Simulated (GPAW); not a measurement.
# Work function of 1T-CrSeTe monolayer at several levels, part 2 of 2

Wanted: work functions and dipole of 1T-CrSeTe monolayer, with the cost of each level.

GPAW 26.7.0; GPAW, PAW setups; layer in a repeated cell with vacuum, relaxation of atoms and in-plane cell (the session's first sound run).

So far, upper work function (eV): step 3 (the slab's potential, PBE, GPAW) 5.42; step 4 (LDA) 5.56; step 5 (RPBE) 5.36.

## 6. OptPBE vdW: xc = "optPBE-vdW"

Level of this step: GPAW, PAW setups; slab in vacuum (GPAW).

The same geometry under optPBE-vdW, to see how far the functional moves the levels against the vacuum (the van der Waals functionals take revPBE setups).

run.py

```python
import json
import numpy as np
from ase import Atoms
from gpaw import GPAW, PW

slab = Atoms(
    ['Te', 'Cr', 'Se'],
    positions=[
        [1.77613, 1.02545, 7.00000],
        [-0.00000, 0.00000, 8.84632],
        [0.00000, 2.05090, 10.19538]],
    cell=[[3.55226, -0.0, 0.0], [-1.77613, 3.07635, 0.0], [0.0, 0.0, 17.1954]],
    pbc=[True, True, False],
    magmoms=[0.0, 3.0, 0.0])

slab.calc = GPAW(mode=PW(400), xc='optPBE-vdW', kpts={'size': (9, 9, 1), 'gamma': True},
                 occupations={'name': 'fermi-dirac', 'width': 0.05}, nbands='160%',
                 convergence={'density': 1e-05}, maxiter=200,
                 poissonsolver={'dipolelayer': 'xy'},
                 symmetry={'tolerance': 1e-3}, txt='slab.txt')
result = {}
energy = slab.get_potential_energy()
fermi = slab.calc.get_fermi_level()
v = slab.calc.get_electrostatic_potential().mean((0, 1)) - fermi
n = slab.calc.get_pseudo_density().mean((0, 1))
L = slab.cell[2, 2]
z = np.arange(len(v)) * L / len(v)
low, high = slab.positions[:, 2].min(), slab.positions[:, 2].max()
below, above = np.interp([low - 4.8, high + 4.8], z, v)
slopes = [np.interp(x, z, np.gradient(v, z)) for x in (low - 4.8, high + 4.8)]
eps = np.array([[slab.calc.get_eigenvalues(k, s) for k in range(len(slab.calc.get_ibz_k_points()))]
                for s in range(slab.calc.get_number_of_spins())]) - fermi
top, bottom = eps[eps < 0].max(), eps[eps > 0].min()
dipole = slab.get_dipole_moment()[2]
print(f'energy {energy:.4f} eV, Fermi level {fermi:.4f} eV, dipole {dipole:.5f} e A')
print(f'potential 4.8 A off the faces, from the Fermi level: lower {below:.4f} eV, upper {above:.4f} eV')
print(f'slope of the potential there: lower {slopes[0]:.5f}, upper {slopes[1]:.5f} eV/A')
print(f'nearest levels on the mesh: {top:.4f} and {bottom:.4f} eV')
print('magnetic moment', round(slab.get_magnetic_moment(), 3))
result.update(energy=energy, fermi=fermi, dipole=dipole, below=below, above=above, slopes=slopes, edges=[top, bottom],
              z=z.tolist(), v=v.tolist(), n=n.tolist(), positions=slab.positions.tolist(),
              forces=slab.get_forces(apply_constraint=False).tolist(), moments=slab.get_magnetic_moments().tolist())
json.dump(result, open('result.json', 'w'))
```

The run is started by

```bash
$ OMP_NUM_THREADS=1 OPENBLAS_NUM_THREADS=1 python run.py
```

What it wrote:

```text
energy -52.3368 eV, Fermi level -1.0871 eV, dipole -0.02550 e A
potential 4.8 A off the faces, from the Fermi level: lower 5.2157 eV, upper 5.6367 eV
slope of the potential there: lower -0.00039, upper 0.00013 eV/A
nearest levels on the mesh: -0.0533 and 0.0088 eV
magnetic moment 2.479
```

Run time: 25 s. Hardware: 1 thread of AMD EPYC 9B45 (Zen 5), shared host; peak memory 0.37 GiB.

Numbers from this step:

| Property | Result |
| --- | --- |
| dipole along the normal | -0.02550 e·Å |
| levels nearest the Fermi level on the mesh | -0.05327, 0.008806 eV from the Fermi level |
| upper work function | 5.637 eV |
| lower work function | 5.216 eV |
| site moments | -0.1171, 2.560, -0.1054 μB |
| sum of the site moments | 2.338 μB |

The upper face's work function is 5.637 eV, against 5.420 eV in the first plane-wave PBE run at this geometry.

## 7. Self-consistent run: xc = "revPBE"

The same geometry under revPBE, to see how far the functional moves the levels against the vacuum.

Edit run.py of step 6 so:

```diff
@@ -15,3 +15,3 @@
 
-slab.calc = GPAW(mode=PW(400), xc='optPBE-vdW', kpts={'size': (9, 9, 1), 'gamma': True},
+slab.calc = GPAW(mode=PW(400), xc='revPBE', kpts={'size': (9, 9, 1), 'gamma': True},
                  occupations={'name': 'fermi-dirac', 'width': 0.05}, nbands='160%',
```

What it wrote:

```text
energy -16.1868 eV, Fermi level -0.8625 eV, dipole -0.02629 e A
potential 4.8 A off the faces, from the Fermi level: lower 4.9131 eV, upper 5.3473 eV
slope of the potential there: lower -0.00028, upper 0.00010 eV/A
nearest levels on the mesh: -0.0095 and 0.0797 eV
magnetic moment 2.511
```

Run time: 18 s. Hardware: 1 thread; peak memory 0.22 GiB.

This step gave:

| Quantity | Value |
| --- | --- |
| dipole along the normal | -0.02629 e·Å |
| levels nearest the Fermi level on the mesh | -0.009539, 0.07972 eV from the Fermi level |
| upper work function | 5.347 eV |
| lower work function | 4.913 eV |
| site moments | -0.1195, 2.601, -0.1157 μB |
| sum of the site moments | 2.366 μB |

The upper face's work function is 5.347 eV, against 5.420 eV in the first plane-wave PBE run at this geometry.

## 8. Self-consistent run: xc = "vdW-DF2"

The same geometry under vdW-DF2, to see how far the functional moves the levels against the vacuum (the van der Waals functionals take revPBE setups).

Edit run.py of step 7 so:

```diff
@@ -15,3 +15,3 @@
 
-slab.calc = GPAW(mode=PW(400), xc='revPBE', kpts={'size': (9, 9, 1), 'gamma': True},
+slab.calc = GPAW(mode=PW(400), xc='vdW-DF2', kpts={'size': (9, 9, 1), 'gamma': True},
                  occupations={'name': 'fermi-dirac', 'width': 0.05}, nbands='160%',
```

What it wrote:

```text
energy -230.7962 eV, Fermi level -1.1352 eV, dipole -0.02533 e A
potential 4.8 A off the faces, from the Fermi level: lower 5.3396 eV, upper 5.7579 eV
slope of the potential there: lower -0.00088, upper 0.00045 eV/A
nearest levels on the mesh: -0.0339 and 0.0286 eV
magnetic moment 2.436
```

The job ended after 24 s (1 thread; peak memory 0.37 GiB).

Numbers from this step:

| Property | Result |
| --- | --- |
| dipole along the normal | -0.02533 e·Å |
| levels nearest the Fermi level on the mesh | -0.03394, 0.02862 eV from the Fermi level |
| upper work function | 5.758 eV |
| lower work function | 5.340 eV |
| site moments | -0.1021, 2.483, -0.08430 μB |
| sum of the site moments | 2.297 μB |

The upper face's work function is 5.758 eV, against 5.420 eV in the first plane-wave PBE run at this geometry.

## 9. Real-space grid: mode = "fd"

A real-space grid is a second complete basis, so it checks the plane-wave result.

Edit run.py of step 8 so:

```diff
@@ -3,3 +3,3 @@
 from ase import Atoms
-from gpaw import GPAW, PW
+from gpaw import GPAW
 
@@ -15,3 +15,3 @@
 
-slab.calc = GPAW(mode=PW(400), xc='vdW-DF2', kpts={'size': (9, 9, 1), 'gamma': True},
+slab.calc = GPAW(mode='fd', h=0.18, xc='PBE', kpts={'size': (9, 9, 1), 'gamma': True},
                  occupations={'name': 'fermi-dirac', 'width': 0.05}, nbands='160%',
```

What it wrote:

```text
energy -17.1475 eV, Fermi level -5.2151 eV, dipole -0.02508 e A
potential 4.8 A off the faces, from the Fermi level: lower 5.0074 eV, upper 5.4226 eV
slope of the potential there: lower -0.00028, upper 0.00010 eV/A
nearest levels on the mesh: -0.0571 and 0.0020 eV
magnetic moment 2.489
```

Wall time 80 s (1 thread); peak memory 0.4 GiB.

Numbers from this step:

```yaml
dipole_along_the_normal: -0.02508 e·Å
levels_nearest_the_fermi_level_on_the_mesh: -0.05713, 0.002044 eV from the Fermi level
upper_work_function: 5.423 eV
lower_work_function: 5.007 eV
site_moments: -0.1161, 2.571, -0.1087 μB
sum_of_the_site_moments: 2.346 μB
```

The upper face's work function is 5.423 eV, against 5.420 eV in the first plane-wave PBE run at this geometry.

## 10. Atomic orbitals: mode = "lcao"

Atom-centred orbitals end a few angstrom from the surface, which tests how much the density's tail matters.

Edit run.py of step 9 so:

```diff
@@ -15,4 +15,4 @@
 
-slab.calc = GPAW(mode='fd', h=0.18, xc='PBE', kpts={'size': (9, 9, 1), 'gamma': True},
-                 occupations={'name': 'fermi-dirac', 'width': 0.05}, nbands='160%',
+slab.calc = GPAW(mode='lcao', basis='dzp', h=0.18, xc='PBE', kpts={'size': (9, 9, 1), 'gamma': True},
+                 occupations={'name': 'fermi-dirac', 'width': 0.05}, nbands='120%',
                  convergence={'density': 1e-05}, maxiter=200,
```

What it wrote:

```text
energy -16.0997 eV, Fermi level -5.1964 eV, dipole -0.01146 e A
potential 4.8 A off the faces, from the Fermi level: lower 5.1016 eV, upper 5.2913 eV
slope of the potential there: lower 0.00000, upper 0.00000 eV/A
nearest levels on the mesh: -0.0551 and 0.0005 eV
magnetic moment 2.489
```

It took 42 s on 1 thread; peak memory 0.25 GiB.

Numbers from this step:

| Quantity | Value |
| --- | --- |
| dipole along the normal | -0.01146 e·Å |
| levels nearest the Fermi level on the mesh | -0.05506, 5.48e-4 eV from the Fermi level |
| upper work function | 5.291 eV |
| lower work function | 5.102 eV |
| site moments | -0.1263, 2.559, -0.1153 μB |
| sum of the site moments | 2.317 μB |

Table of electrostatic potential energy of an electron (without an applied field's), less the Fermi level, planar mean by z:

```
z (Å)  electrostatic potential energy of an electron (without an applied field's), less the Fermi level, planar mean (eV)
  0.0                                                                                                                5.20
  0.5                                                                                                                5.10
  1.0                                                                                                                5.10
  1.5                                                                                                                5.10
  2.0                                                                                                                5.10
  2.5                                                                                                                5.10
  3.0                                                                                                                5.10
  3.5                                                                                                                5.10
  4.0                                                                                                                5.10
  4.5                                                                                                                5.09
  5.0                                                                                                                4.96
  5.5                                                                                                                4.23
  6.0                                                                                                                1.20
  6.5                                                                                                               -8.88
  7.0                                                                                                               -20.5
  7.5                                                                                                               -9.86
  8.0                                                                                                               -2.61
  8.5                                                                                                               -7.16
  9.0                                                                                                               -10.2
  9.5                                                                                                               -5.93
 10.0                                                                                                               -14.8
 10.5                                                                                                               -10.4
 11.0                                                                                                                1.22
 11.5                                                                                                                4.49
 12.0                                                                                                                5.17
 12.5                                                                                                                5.28
 13.0                                                                                                                5.29
 13.5                                                                                                                5.29
 14.0                                                                                                                5.29
 14.5                                                                                                                5.29
 15.0                                                                                                                5.29
 15.5                                                                                                                5.29
 16.0                                                                                                                5.29
 16.5                                                                                                                5.29
 17.0                                                                                                                5.29
```

The upper face's work function is 5.291 eV, against 5.420 eV in the first plane-wave PBE run at this geometry.

## 11. The ladder

Times are for 1 thread of AMD EPYC 9B45 (Zen 5), shared host. The runs compared:

```
no.         run  upper work function (eV)  lower work function (eV)  time  memory (GiB)
  1          pw                     5.420                     5.004  19 s          0.22
  2         LDA                     5.562                     5.231  20 s          0.22
  3        RPBE                     5.355                     4.911  18 s          0.22
  4  optPBE vdW                     5.637                     5.216  25 s          0.37
  5      revPBE                     5.347                     4.913  18 s          0.22
  6     vdW DF2                     5.758                     5.340  24 s          0.37
  7          fd                     5.423                     5.007  80 s           0.4
  8        lcao                     5.291                     5.102  42 s          0.25
```

## 12. Side by side

Results and costs are gathered.

This step: comparison of work functions, dipole and cost (GPAW 26.7.0).

Ladder, by row:

| step | code | work function, upper (eV) | work function, lower (eV) | dipole (e Å) | wall time (s) | peak memory (GiB) | threads |
| --- | --- | --- | --- | --- | --- | --- | --- |
| pw | GPAW | 5.42 | 5.004 | -0.02522 | 18.58 | 0.22 | 1 |
| LDA | GPAW | 5.562 | 5.231 | -0.02004 | 20.29 | 0.22 | 1 |
| RPBE | GPAW | 5.355 | 4.911 | -0.02691 | 17.91 | 0.22 | 1 |
| optPBE-vdW | GPAW | 5.637 | 5.216 | -0.0255 | 25.11 | 0.37 | 1 |
| revPBE | GPAW | 5.347 | 4.913 | -0.02629 | 17.78 | 0.22 | 1 |
| vdW-DF2 | GPAW | 5.758 | 5.34 | -0.02533 | 24.33 | 0.37 | 1 |
| fd | GPAW | 5.423 | 5.007 | -0.02508 | 79.99 | 0.4 | 1 |
| lcao | GPAW | 5.291 | 5.102 | -0.01146 | 42.28 | 0.25 | 1 |

## 13. A changed run

One more run, with changed settings.

This step: GPAW, PAW setups; slab in vacuum (GPAW 26.7.0).

Edit run.py of step 10 so:

```diff
@@ -3,3 +3,3 @@
 from ase import Atoms
-from gpaw import GPAW
+from gpaw import GPAW, PW
 
@@ -15,5 +15,5 @@
 
-slab.calc = GPAW(mode='lcao', basis='dzp', h=0.18, xc='PBE', kpts={'size': (9, 9, 1), 'gamma': True},
-                 occupations={'name': 'fermi-dirac', 'width': 0.05}, nbands='120%',
-                 convergence={'density': 1e-05}, maxiter=200,
+slab.calc = GPAW(mode=PW(400), xc='pbe96', kpts={'size': (9, 9, 1), 'gamma': True},
+                 occupations={'name': 'fermi-dirac', 'width': 0.05}, nbands='160%',
+                 convergence={'density': 1e-05}, maxiter=100,
                  poissonsolver={'dipolelayer': 'xy'},
```

What it wrote:

```text
NameError: Unknown functional: pbe96.
```

It took 0.42 s on 1 thread; peak memory 0.1 GiB.

The input was rejected at the start.

The program's message: “NameError: Unknown functional: pbe96.”

The change that led to it: xc = "pbe96".

## 14. Outcome

```json
{"work function, upper and lower face": "5.420 and 5.004 eV", "dipole along the normal": "-0.0252 e Å"}
```

With plane waves and PBE the work function is 5.42 eV on the upper face and 5.00 eV on the lower. The two faces differ by 0.42 eV, the step that the slab's dipole makes (e p/(ε0 A) gives 0.42 eV), so the dipole layer is needed. Over the sound runs of the table the upper face's work function spans 5.291 (lcao) to 5.758 eV (vdW-DF2). Atomic orbitals miss the plane-wave value by -0.13 eV, since they describe the tail of the density in the vacuum poorly. The relaxation of atoms and cell ran in a fully periodic cell without the dipole layer, so the atoms of this polar layer felt a small spurious field. One magnetic start was tried; another order may lie lower. The layer's cell and atoms come from the relaxation; spin-orbit coupling and temperature are left out.

[Logs are printed without paths, hosts, clocks, repeated set-up lines and the standing remarks that a program may print on its own settings, such as how far it seeks lower states.]

[Hosts, paths, dates, database ids (printed as entryN), source tags and the programs' standing remarks are cut or masked in the printed files.]
